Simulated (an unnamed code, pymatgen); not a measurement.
# Indexing a powder pattern

The list is the powder pattern of one crystalline phase, taken with Cu Kα1 X-rays, λ = 1.54056 Å. Its formula is Cu3HgS4.

The pattern is calculated, not measured: kinematic powder X-ray diffraction, neutral independent atoms without anomalous dispersion, Lorentz-polarisation factor of an unpolarised beam without monochromator (pymatgen; no thermal factor). Listed are lines of intensity 1 or more between 0° and 75°.

| 2θ (°) | d (Å) | I |
| --- | --- | --- |
| 16.414 | 5.3959 | 17.5 |
| 23.294 | 3.8155 | 23.1 |
| 28.630 | 3.1153 | 100.0 |
| 33.178 | 2.6980 | 21.8 |
| 37.230 | 2.4131 | 17.8 |
| 40.934 | 2.2029 | 11.3 |
| 47.628 | 1.9077 | 54.9 |
| 50.714 | 1.7986 | 7.6 |
| 53.670 | 1.7063 | 4.7 |
| 56.518 | 1.6269 | 42.3 |
| 59.275 | 1.5577 | 6.0 |
| 61.955 | 1.4966 | 1.6 |
| 64.570 | 1.4421 | 7.0 |
| 69.642 | 1.3490 | 8.2 |
| 72.113 | 1.3087 | 5.8 |
| 74.551 | 1.2718 | 3.9 |

Find the lattice, the cell and the symmetry.

Take 1/d² = (2 sin θ/λ)² for each line. The values are whole multiples N of one number, 0.034346 Å⁻², so the metric is cubic with N = h² + k² + l².

| 2θ (°) | 1/d² (Å⁻²) | N | hkl | a = d√N (Å) |
| --- | --- | --- | --- | --- |
| 16.414 | 0.03434 | 1 | 100 | 5.3960 |
| 23.294 | 0.06869 | 2 | 110 | 5.3959 |
| 28.630 | 0.10304 | 3 | 111 | 5.3960 |
| 33.178 | 0.13738 | 4 | 200 | 5.3959 |
| 37.230 | 0.17173 | 5 | 210 | 5.3959 |
| 40.934 | 0.20607 | 6 | 211 | 5.3960 |
| 47.628 | 0.27477 | 8 | 220 | 5.3959 |
| 50.714 | 0.30911 | 9 | 221, 300 | 5.3959 |
| 53.670 | 0.34345 | 10 | 310 | 5.3959 |
| 56.518 | 0.37780 | 11 | 311 | 5.3959 |
| 59.275 | 0.41215 | 12 | 222 | 5.3959 |
| 61.955 | 0.44649 | 13 | 320 | 5.3959 |
| 64.570 | 0.48084 | 14 | 321 | 5.3959 |
| 69.642 | 0.54954 | 16 | 400 | 5.3959 |
| 72.113 | 0.58387 | 17 | 322, 410 | 5.3959 |
| 74.551 | 0.61822 | 18 | 411, 330 | 5.3959 |

Cell: a = 5.3959 Å; volume 157.1 Å³.

In the true structure no condition holds for general hkl: the lattice is primitive. The space group sets no further condition on zones or rows. Absences alone leave P23, Pm-3, P432, P-43m and Pm-3m; intensities must choose among them.

In the model, 1 formula unit of Cu3HgS4 fills the cell, 19.6 Å³ a site, density 5.49 g/cm³.

The structure behind the pattern is Cu₃HgS₄ in P-43m (no. 215):

```csv
site,atom,x,y,z
1a,Hg,0,0,0
3c,Cu,1/2,0,1/2
4e,S,0.2710,0.2710,0.2710
```

A made-up structure: cell and coordinates come from a PBE relaxation of a made-up starting structure.

What the underlying runs cost (Cu3HgS4), all on 4 threads of Arm Neoverse V1, shared host:

| program | run | level | atoms | k-mesh | cutoff | wall time |
| --- | --- | --- | --- | --- | --- | --- |
| pymatgen | X-ray powder pattern | – | – | – | – | 1.5 s |
| unnamed code | cell relaxation | PBE, spin-polarised | 8 | 5×5×5 | 420 eV | 37 s |

[Logs are printed without paths, hosts, clocks, repeated set-up lines and the standing remarks that a program may print on its own settings, such as how far it seeks lower states.]

[A formula made up here can match a known compound.]
